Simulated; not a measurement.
**RbTcF3 (cubic perovskite) (Pm-3m): Hubbard U and Hund's J by constrained RPA**

Aim: U, U′ and J for the Tc d shell of RbTcF3 (cubic perovskite) (Pm-3m).

Calculated with an electronic-structure code; non-magnetic PBEsol, then constrained RPA, plane waves, PAW.

The structure was built from a prototype and need not be the compound's stable phase.

### Step 1. The structure

Symmetry: Pm-3m, No. 221, cubic system. Conventional cell: a = 4.188 Å, b = 4.188 Å, c = 4.188 Å, α = 90.00°, β = 90.00°, γ = 90.00°. Nearest to Rb lie 12 F at 2.96 Å. Nearest to Tc lie 6 F at 2.09 Å. Nearest to F lie 2 Tc at 2.09 Å and 4 Rb at 2.96 Å. Farther neighbours and most contacts between anions are not listed.

The structure was relaxed with PBEsol. The structure type comes from a generator and need not be one that this composition takes. The structure was generated from a model, not taken from a measurement. The runs that relaxed it are not among those shown. The program's search for lower electronic states was switched off, so nothing shows that the state found is the lowest. The default PAW set here is soft_2. Its files were made with PBE.

### Step 2. PBEsol bands and orbital weights

This step: DFT, PBEsol, plane waves, PAW.

Contents of input.yaml:

```yaml
crystal:
  lattice:
    - [0.0, -4.18826186, 0.0]
    - [0.0, 0.0, 4.18826186]
    - [-4.18826186, 0.0, 0.0]
  atoms:
    - { symbol: Rb, position: [0.0, 0.0, 0.0] }
    - { symbol: Tc, position: [0.5, 0.5, 0.5] }
    - { symbol: F, position: [0.5, 0.5, 0.0] }
    - { symbol: F, position: [0.5, 0.0, 0.5] }
    - { symbol: F, position: [0.0, 0.5, 0.5] }
kpoints:
  mp_grid: { grid: [6, 6, 6] }
  band_path:
    path:
      - [[0.0, 0.0, 0.0], [0.0, 0.5, 0.0], [0.5, 0.5, 0.0], [0.0, 0.0, 0.0], [0.5, 0.5, 0.5], [0.0, 0.5, 0.0]]
      - [[0.5, 0.5, 0.5], [0.5, 0.5, 0.0]]
    npoints: 10
hamiltonian:
  xc: pbesol
scf:
  occupations: { method: gaussian, width: 0.08 }
  n_extra_bands: 19
  max_iter: 150
  lower_state_search: "off"
output:
  eigenvalues: true
  forces: true
  stress: true
  fatbands: true
  write_density: true
  write_potential: true
  elf: true
  volumetric_format: npy
```

Command:

```bash
$ dft run input.yaml --threads 4 --pin off --max-ram 9216MiB --backend cpu --events-out ev --progress --plain --runs-dir out
```

Numbers of over 12 decimals in the logs are rounded to 6 here.

Output:

```text
scf.n_extra_bands = 19 over 23 filled bands (N_el = 45.0): the run solves 42 bands
Engine: dft, x86_64-unknown-linux-gnu
Pseudopotentials: kind: paw
Pseudopotential: Rb, paw, valence charge 9, recommended cutoff 420 eV (normal), Rb.paw
Pseudopotential: Tc, paw, valence charge 15, recommended cutoff 500 eV (normal), Tc.paw
Pseudopotential: F, paw, valence charge 7, recommended cutoff 420 eV (normal), F.paw
Functional definition: PBEsol
  exchange = pbesol_x
  correlation = pbesol_c
Crystal: 5 atoms, lattice volume = 73.469 Å³
Basis set: ecut = 500 eV, 1863 PW (Γ), exchange–correlation on 64×64×64 points (8 copies of the dense FFT grid, shifted against one another)
Bands: 42, of which v1, the nominal top of the filled ones, is band 23 counted from 1 (22 counted from 0)
Symmetry: 48 space group operations
Space group: Pm-3m (ITA 221), of the structure as read, at distance tolerance 4.2e-5 Å
k-points: 20 of 216
Non-local potential: Rb, projectors of the file, l = 0: 3, l = 1: 2, l = 2: 2
Non-local potential: Tc, projectors of the file, l = 0: 3, l = 1: 3, l = 2: 2, l = 3: 2
Non-local potential: F, projectors of the file, l = 0: 2, l = 1: 2, l = 2: 1
PAW form: soft (Blöchl's): semilocal exchange-correlation on the pseudo side does not see the compensation charge
PAW frozen core: Rb, regenerated for the run's functional, and the local potential with it (the file was generated under x = pbe(κ = 0.804, μ = 0.219515), c = pbe(β = 0.066725))
PAW frozen core: Tc, regenerated for the run's functional, and the local potential with it (the file was generated under x = pbe(κ = 0.804, μ = 0.219515), c = pbe(β = 0.066725))
PAW frozen core: F, regenerated for the run's functional, and the local potential with it (the file was generated under x = pbe(κ = 0.804, μ = 0.219515), c = pbe(β = 0.066725))
PAW one-centre angular grid: Rb, 110 points (default); XC on 64 Gauss nodes
PAW one-centre angular grid: Tc, 590 points (default); XC on 64 Gauss nodes
PAW one-centre angular grid: F, 110 points (default); XC on 64 Gauss nodes
Initial density: superposition of atomic densities (chi_scale 0.1, normalization cell, long waves kept (reshape's long-wave potential 0.00 eV rms))
Initial wavefunctions: pseudopotential atomic-orbital guess
Functional: x = pbesol(κ = 0.804, μ = 0.123457), c = pbesol(β = 0.046)
SCF iter   1: F=—  HF=-10967.008783 eV  |F-HF|=—  |Δ(HF+E_count)|=         —  Δρ=2.81e-1  dr2=5.92e1  ethr=3.10e-3  ⟨swp⟩=6.0  Hψ=3883  notcnv=0  defer=145
preconditioner: auto → Kerker (q_TF=auto, 2.514 Å⁻¹)  [metal: Δε(μ)=0.032 eV  Ē_g=18.581 eV  σ=0.080 eV  W_gap=0.22  n_scr=18 (ndim 8)  ℏωp=25.6 eV  f_vac=0.000  D(μ)=8.87/eV (n_scr^D=122)]
SCF iter   2: F=—  HF=-10960.108192 eV  |F-HF|=—  |Δ(HF+E_count)|=    6.90e0  Δρ=1.46e-1  dr2=1.76e1  ethr=3.10e-3  ⟨swp⟩=2.9  Hψ=1552  notcnv=0  defer=228
SCF iter   3: F=—  HF=-10956.530450 eV  |F-HF|=—  |Δ(HF+E_count)|=    3.58e0  Δρ=3.98e-2  dr2=1.80e0  ethr=3.10e-3  ⟨swp⟩=3.5  Hψ=1661  notcnv=0  defer=236
SCF iter   4: F=—  HF=-10956.019985 eV  |F-HF|=—  |Δ(HF+E_count)|=   5.10e-1  Δρ=1.07e-2  dr2=8.56e-2  ethr=3.10e-3  ⟨swp⟩=2.0  Hψ=1155  notcnv=0  defer=238
SCF iter   5: F=—  HF=-10956.007926 eV  |F-HF|=—  |Δ(HF+E_count)|=   1.21e-2  Δρ=2.76e-3  dr2=6.85e-3  ethr=1.90e-4  ⟨swp⟩=2.0  Hψ=1092  notcnv=0  defer=238
SCF iter   6: F=—  HF=-10956.007569 eV  |F-HF|=—  |Δ(HF+E_count)|=   3.57e-4  Δρ=7.06e-4  dr2=4.47e-4  ethr=1.52e-5  ⟨swp⟩=2.9  Hψ=1030  notcnv=0  defer=238
SCF iter   7: F=—  HF=-10956.007630 eV  |F-HF|=—  |Δ(HF+E_count)|=   6.10e-5  Δρ=1.86e-4  dr2=6.77e-5  ethr=9.94e-7  ⟨swp⟩=2.4  Hψ=747  notcnv=0  defer=238
SCF iter   8: F=—  HF=-10956.007364 eV  |F-HF|=—  |Δ(HF+E_count)|=   2.66e-4  Δρ=6.88e-5  dr2=9.70e-6  ethr=1.50e-7  ⟨swp⟩=2.5  Hψ=898  notcnv=0  defer=238
SCF iter   9: F=—  HF=-10956.007362 eV  |F-HF|=—  |Δ(HF+E_count)|=   1.23e-6  Δρ=2.22e-5  dr2=5.12e-7  ethr=2.16e-8  ⟨swp⟩=2.0  Hψ=894  notcnv=0  defer=238
SCF iter  10: F=-10956.007362 eV  HF=-10956.007362 eV  |F-HF|=1.07e-8  |Δ(HF+E_count)|=   1.69e-8  Δρ=5.22e-6  dr2=1.78e-8  ethr=2.22e-10  ⟨swp⟩=17.3  Hψ=7025  notcnv=0
SCF 1 converged in 10 iterations: F = -10956.007362 eV  dr2 = 1.78e-8
  greatest PAW one-centre occupation: 0.988 electrons in one spin orbital (limit 2), on the Tc atom at site 1 (counted from 0), in its partial waves of l = 0
NSCF: frozen V_eff on 62 k-points
SCF converged after 10 iterations
Free energy (F): -10956.007362 eV
Harris-Foulkes:  -10956.007362 eV  (|F-HF|=1.07e-8)
Internal energy: -10955.995095 eV  (E = F + TS)
E sigma→0 (E₀):  -10956.001229 eV
Entropy (-TS):   -0.012268 eV (-2.454 meV/atom)
Fermi energy:    10.328053 eV
--- Per-component energies (eV) ---
  E_band       = -319.336105
  E_kinetic    = 1438.431914
  E_local      = -4148.964245  (includes V_loc(G=0)·N_el)
  E_nonlocal   = 687.399926
  E_hartree    = 1396.561803
  E_xc         = -601.029689
  E_vxc        = -732.007308  (∫ρ·V_xc dr)
  E_paw        = -6370.354108  (= ΣΔE_a)
  E_vpaw       = -357.319963  (= ΣTr[D̂ρ^β])
  E_aug_tail   = 0.003027  (compensation charges beyond the density's cutoff)
  E_ewald      = -3358.521566
  E_core_change = 0.477843  (= ΣΔE_core)
  E_smearing   = -0.012268  (= −TS)
  E_closure    = -0.000000  (closes the sum)
  Σ components = -10956.007362   (vs F -10956.007362, Δ=0.00e0)
--- Forces (eV/Å), atoms counted from 1 ---
  atom   1  Rb     0.00000000    -0.00000000    -0.00000000
  atom   2  Tc    -0.00000000     0.00000000     0.00000000
  atom   3  F     -0.00000000    -0.00000000    -0.00000000
  atom   4  F     -0.00000000     0.00000000     0.00000000
  atom   5  F     -0.00000000     0.00000000    -0.00000000
  max |Σ_I F_I| component: 1.06e-28 eV/Å
--- Stress (GPa, compression-positive) ---
       -0.003544      -0.000000       0.000000
        0.000000      -0.003544       0.000000
        0.000000       0.000000      -0.003544
  P = ⅓ Tr σ = -0.0035 GPa (-0.035 kbar)
--- Band table (eV; the first three rows and the last of 20) ---
  k-point 0: bands = [... 19 lower, 3.9563, 8.9670, 8.9670, 8.9670, 10.5099, 10.5099, 11.5230, 14.4140, ... 15 higher]
  k-point 1: bands = [... 19 lower, 3.8864, 8.9878, 9.2253, 9.2253, 10.5238, 10.9857, 12.0381, 14.6166, ... 15 higher]
  k-point 2: bands = [... 19 lower, 3.7695, 9.0303, 9.7377, 9.7377, 10.5489, 11.6591, 13.3122, 15.0534, ... 15 higher]
  k-point 19: bands = [... 19 lower, 4.2675, 10.6960, 10.6960, 10.6960, 13.7206, 13.7206, 14.6523, 14.6523, ... 15 higher]
```

Wall time 2.9 s (4 threads of Intel Xeon Platinum 8488C (Sapphire Rapids), shared host); peak memory 0.51 GiB; 11 s of CPU time.

This step gave:

| Quantity | Value |
| --- | --- |
| pressure | -0.003544 GPa |

Electronic bands along the path, in eV, zero at the Fermi level:

| point | band 20 | band 21 | band 22 | band 23 | band 24 | band 25 | band 26 | band 27 |
| --- | --- | --- | --- | --- | --- | --- | --- | --- |
| Γ | -6.37 | -1.36 | -1.36 | -1.36 | 0.18 | 0.18 | 1.19 | 4.09 |
| halfway | -6.50 | -1.32 | -0.85 | -0.85 | 0.21 | 1.02 | 2.31 | 4.50 |
| X | -6.61 | -1.28 | -0.33 | -0.33 | 0.23 | 1.61 | 3.81 | 4.96 |
| halfway | -6.28 | -0.81 | -0.34 | -0.01 | 0.68 | 2.42 | 4.59 | 4.97 |
| M | -6.08 | -0.35 | -0.35 | 0.34 | 0.79 | 3.38 | 4.79 | 5.66 |
| halfway | -6.34 | -0.83 | -0.82 | -0.44 | 0.60 | 1.77 | 3.07 | 4.93 |
| Γ | -6.37 | -1.36 | -1.36 | -1.36 | 0.18 | 0.18 | 1.19 | 4.09 |
| halfway | -6.34 | -0.44 | -0.43 | -0.43 | 1.77 | 1.77 | 3.54 | 5.50 |
| R | -6.06 | 0.37 | 0.37 | 0.37 | 3.39 | 3.39 | 4.32 | 4.32 |
| halfway | -6.26 | -0.43 | -0.04 | 0.01 | 1.76 | 2.61 | 4.90 | 4.91 |
| X | -6.61 | -1.28 | -0.33 | -0.33 | 0.23 | 1.61 | 3.81 | 4.96 |
| jump to R | -6.06 | 0.37 | 0.37 | 0.37 | 3.39 | 3.39 | 4.32 | 4.32 |
| halfway | -6.07 | -0.02 | -0.02 | 0.35 | 2.09 | 3.39 | 4.62 | 5.25 |
| M | -6.08 | -0.35 | -0.35 | 0.34 | 0.79 | 3.38 | 4.79 | 5.66 |

Of the projections kept (Tc 4d, F 2p), the largest for each band there; the rest of the weight can lie on other orbitals:

| point | band 20 | band 21 | band 22 | band 23 | band 24 | band 25 | band 26 | band 27 |
| --- | --- | --- | --- | --- | --- | --- | --- | --- |
| Γ | F 2p 0.97 | Tc 4d 0.98 | Tc 4d 0.98 | Tc 4d 0.98 | Tc 4d 0.92 | Tc 4d 0.92 | - | - |
| X | F 2p 0.99 | Tc 4d 0.99 | Tc 4d 0.89 | Tc 4d 0.89 | Tc 4d 0.93 | Tc 4d 0.69 | F 2p 0.09 | F 2p 0.01 |
| M | F 2p 1.00 | Tc 4d 0.88 | Tc 4d 0.88 | Tc 4d 0.83 | Tc 4d 0.81 | Tc 4d 0.73 | F 2p 0.11 | F 2p 0.02 |
| Γ | F 2p 0.97 | Tc 4d 0.98 | Tc 4d 0.98 | Tc 4d 0.98 | Tc 4d 0.92 | Tc 4d 0.92 | - | - |
| R | F 2p 1.00 | Tc 4d 0.84 | Tc 4d 0.84 | Tc 4d 0.84 | Tc 4d 0.73 | Tc 4d 0.73 | - | - |
| X | F 2p 0.99 | Tc 4d 0.99 | Tc 4d 0.89 | Tc 4d 0.89 | Tc 4d 0.93 | Tc 4d 0.69 | F 2p 0.09 | F 2p 0.01 |

Valence density in the ac plane at fractional y = 0.500, with atoms of Tc and F within 0.2 Å of it. It is the smooth field of the valence electrons, not physical close to the nuclei.

Ten even steps from '0' (0 e/Å³) to '9' (12 e/Å³), each cell a mean:
```
00000157310000
00000012100000
00000000000000
00000000000000
10000122210001
53000255420013
95100365520027
74100366520015
21000133210001
00000000000000
00000000000000
00000011000000
00000145300000
00000279510000
```
Columns run along a (4.2 Å), rows up along c (4.2 Å). Atoms in or near the plane, at fractional coordinates: Tc at (0.50, 0.50), F at (0.50, 0.00), F at (0.00, 0.50).

ELF in the ac plane at fractional y = 0.500, with atoms of Tc and F within 0.2 Å of it. It is the smooth field of the valence electrons, not physical close to the nuclei.

Ten even steps from '_' (0.00) to '@' (0.81), each cell a mean:
```
______::##@@@@%%@@@@++..____
______..==##@@@@@@##::______
::..____..::--==--::..____..
**++......::......::....::++
@@@@++..--****++##**::::##@@
@@@@##::--%%%%##@@##..--@@@@
**%%%%::::**++--##++..==@@%%
%%@@%%::::####++%%**..--@@@@
@@@@++..--####**%%**::::##@@
%%##::..::--::::----....==##
--::____....::::::....__..::
________::++%%%%##++..______
______::##@@@@%%@@@@++..____
______--%%@@%%**@@@@**::____
```
Columns run along a (4.2 Å), rows up along c (4.2 Å). Atoms in or near the plane, at fractional coordinates: Tc at (0.50, 0.50), F at (0.50, 0.00), F at (0.00, 0.50).

[end of part 1 of 2]

[Paths, hosts, dates, memory and timing lines, banners, echoed tables and standing remarks are left out of the program output.]

[Logs are printed without paths, hosts, clocks, repeated set-up lines and the standing remarks that a program may print on its own settings, such as how far it seeks lower states.]

[Runs of the session that timed out or met a known fault of the program may be left out.]

[Hosts, paths, dates, database ids (printed as entryN), source tags and the programs' standing remarks are cut or masked in the printed files.]
